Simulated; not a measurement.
# Converging the k-mesh for rock-salt BaO, displaced supercell in a Python loop

A convergence test: the same geometry at several values of the k-mesh.

Calculated with an electronic-structure code; Kohn-Sham DFT, PBEsol, PAW, plane waves.

### 1. The structure

The cell holds 64 atoms: 32 Ba and 32 O. Its edges and angles: a = 11.078 Å, b = 11.078 Å, c = 11.078 Å, α = 90.0°, β = 90.0°, γ = 90.0°. Rock-salt BaO (a = 5.539 A), 2 x 2 x 2 conventional cells; every coordinate displaced by a Gaussian of 0.09 A.

### 2. Script and output

ASE makes the structure inside the script; the seeds are typed, so the same atoms come back each time. Occupations are fixed because a gap is expected. No cutoff is typed, so the potentials' recommended one is used (420 eV). The densest mesh is the reference.

Input file test_settings.py:

```python
import time
import warnings
import numpy as np
from ase.build import bulk
import dft as az

warnings.simplefilter("ignore", az.DeckWarning)
u = bulk('BaO', 'rocksalt', a=5.539, cubic=True)
atoms = u.repeat([2, 2, 2])
atoms.rattle(0.09, seed=70150)
atoms.wrap()
print("formula", atoms.get_chemical_formula(mode="reduce") if len(atoms) < 20 else atoms.get_chemical_formula())
print("cell (A, deg)", np.round(atoms.cell.cellpar(), 3))

base = (
    az.Crystal.from_ase(atoms)
    .calculation()
    .functional("pbesol")
    .occupations("fixed")
    .forces()
    .band_table()
    .stress()
)

def gap_of(report):
    e = np.concatenate(report["eigenvalues_ev"]); f = np.concatenate(report["occupations"])
    f = f / f.max()  # a half-filled level counts on both sides, so the gap is then zero
    return e[f > 0.3].max(), e[f < 0.7].min()

rows = []
for mesh in [[1, 1, 1], [2, 2, 2], [3, 3, 3]]:
    start = time.time()
    try:
        r = base.kpoints(*mesh).run(threads=4).report
    except az.DftError as error:
        print(mesh, 'failed:', str(error)[:110])
        continue
    homo, lumo = gap_of(r)
    rows.append((mesh, r['free_energy_ev'] / len(atoms), np.array(r['forces_ev_ang']), max(lumo - homo, 0), np.trace(r['stress_gpa']) / 3, r['n_iterations'], time.time() - start))
    print(mesh, f"F = {r['free_energy_ev']:.4f} eV, {r['n_iterations']} iterations, {time.time() - start:.0f} s", flush=True)

ref = rows[-1]
scale = np.sqrt(np.mean(ref[2] ** 2))
print(f"r.m.s. force of the reference: {scale:.3f} eV/A")
print("      k-mesh  dE (meV/atom)  dF rms (meV/A)  dF (%)  gap (eV)  P (GPa)  iter  time (s)")
for name, e, f, gap, p, n, t in rows:
    df = np.sqrt(np.mean((f - ref[2]) ** 2))
    print(f"{str(name):>12s} {1000 * (e - ref[1]):14.2f} {1000 * df:15.2f} {100 * df / scale:7.2f} {gap:9.3f} {p:8.2f} {n:5d} {t:9.1f}")
```

On the command line:

```
python test_settings.py
```

Output:

```text
formula Ba32O32
cell (A, deg) [11.078 11.078 11.078 90.    90.    90.   ]
[1, 1, 1] F = -205627.1287 eV, 10 iterations, 16 s
RunWarning: concurrent solve slots capped 4 → 2: at 4 slots the entry's largest phase would hold 9.33 GiB against the 7.20 GiB of host memory that it is priced against; at 2 slots it would hold 6.08 GiB (results are unchanged, but for whatever memory decides [...]
[2, 2, 2] F = -205631.1236 eV, 10 iterations, 115 s
RunWarning: concurrent solve slots capped 4 → 1: at 4 slots the entry's largest phase would hold 10.11 GiB against the 7.20 GiB of host memory that it is priced against; at 1 slot it would hold 5.81 GiB (results are unchanged, but for whatever memory decides [...]
[3, 3, 3] F = -205631.1489 eV, 10 iterations, 404 s
r.m.s. force of the reference: 0.518 eV/A
      k-mesh  dE (meV/atom)  dF rms (meV/A)  dF (%)  gap (eV)  P (GPa)  iter  time (s)
   [1, 1, 1]          62.81           76.96   14.87     1.493    -0.07    10      16.2
   [2, 2, 2]           0.39            1.35    0.26     1.595    -0.95    10     115.0
   [3, 3, 3]           0.00            0.00    0.00     1.597    -0.95    10     403.8
```

It took 8.9 min on 4 threads of Arm Neoverse V1, shared host; peak memory 5.5 GiB.

### 3. Outcome

```
reference run                           : 3×3×3, 6.7 min
r.m.s. force component of the reference : 0.518 eV/Å
largest r.m.s. force difference         : 77.0 meV/Å (1×1×1)
smallest r.m.s. force difference        : 1.35 meV/Å (2×2×2)
energy differences                      : 0.395 to 62.8 meV/atom
gap on the mesh                         : 1.49 eV (1×1×1) to 1.60 eV (3×3×3)
pressure                                : -0.95 GPa (3×3×3) to -0.07 GPa (1×1×1)
```

In words: The cheapest setting whose forces lie within 1 % of the reference is 2×2×2, at 0.28 times the reference's time. Local and semilocal functionals put gaps too low. Random displacements of 0.09 Å can narrow the gap against that of the ideal crystal. The library's default PAW files were made with PBE.

[Logs are printed without paths, hosts, clocks, repeated set-up lines and the standing remarks that a program may print on its own settings, such as how far it seeks lower states.]

[Hosts, paths, dates, database ids (printed as entryN), source tags and the programs' standing remarks are cut or masked in the printed files.]

[Scripts of this kind were picked in part by their result: those with far moves, changed bonds, near-zero gaps or large misses at database cells are mostly left out.]
